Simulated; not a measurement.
Computed results, one entry a study.

### LiF (model cell, started as zinc blende): from the cell to its phonons

Symmetry: F-43m, No. 216, cubic system. The conventional cell has a = 4.310 Å, b = 4.310 Å, c = 4.310 Å, α = 90.00°, β = 90.00°, γ = 90.00°. Li has 4 F at 1.87 Å nearest. Nearest to F lie 4 Li at 1.87 Å. Farther neighbours and most contacts between anions are not listed.

```xyz
2
Lattice="0.0000 2.1550 2.1550 2.1550 0.0000 2.1550 2.1550 2.1550 0.0000" Properties=species:S:1:pos:R:3 pbc="T T T"
Li    0.0000    0.0000    0.0000
F     1.0775    1.0775    1.0775
```

| Quantity | Value |
| --- | --- |
| method | DFT PBEsol, scalar-relativistic, plane waves, PAW; PAW set soft_1 |
| program | unnamed code |
| settings of one run | cutoff 420 eV, 8×8×8 k-mesh, 4×4×4 q-mesh, fixed occupations, PAW set soft 1 |
| cost | 5 runs, 42 s in all on 4 threads of Arm Neoverse V1, shared host (the runs of this entry) |
| notes | The structure was built from a prototype and need not be the compound’s stable phase. The program’s warnings: phonon interpolation lacks quadrupole term. The program warns that the interpolation holds no quadrupole term, so branches close to Γ can be off in this crystal. The PAW files were made for PBE and serve the other functionals too. The starting cell was built on a prototype and not taken from a measurement, so the phase need not exist. With the macroscopic field of the longitudinal modes the top of the zone-centre spectrum lies at 658 cm⁻¹, against 432 cm⁻¹ without it. Averaged over orientations, the strongest Raman line at 532 nm and 300 K is at 432 cm⁻¹, among the modes without the field; their longitudinal partners can be Raman active too. These are harmonic frequencies at zero temperature: anharmonic shifts, linewidths and thermal expansion are left out. |
| space group after relaxation (within 0.01 Å) | F-43m |
| volume per atom | 10.0 Å³ |
| gap on the k-mesh | 7.68 eV |
| highest optical mode at the zone centre (no LO-TO term) | 432 cm⁻¹ |
| top of the zone-centre spectrum with the field | 658 cm⁻¹ |
| lowest optical zone-centre mode | 432 cm⁻¹ |
| mean high-frequency dielectric constant | 1.90 |
| mean static dielectric constant | 4.41 |
| largest Born charge (third of the trace) | 0.984 e |
| lowest mode on the q mesh (acoustic modes at Γ apart) | 85.5 cm⁻¹ |
| highest frequency on the path or at a solved wavevector | 658 cm⁻¹ |
| zero-point energy per atom | 64.4 meV |
| heat capacity at 300 K | 19.5 J/(mol atoms K) |
| vibrational entropy at 300 K | 18.4 J/(mol atoms K) |
| Debye temperature (second moment) | 703 K |
| imaginary modes on the 4×4×4 q mesh | none |

The structure is a minimum as far as tested: no mode is imaginary at the 8 irreducible wavevectors of the 4×4×4 mesh, and the softest away from the acoustic zeros lies at 86 cm⁻¹. Without the field, the optical modes at Γ form one degenerate level at 432 cm⁻¹.

[Logs are printed without paths, hosts, clocks, repeated set-up lines and the standing remarks that a program may print on its own settings, such as how far it seeks lower states.]

[Hosts, paths, dates, database ids (printed as entryN), source tags and the programs' standing remarks are cut or masked in the printed files.]
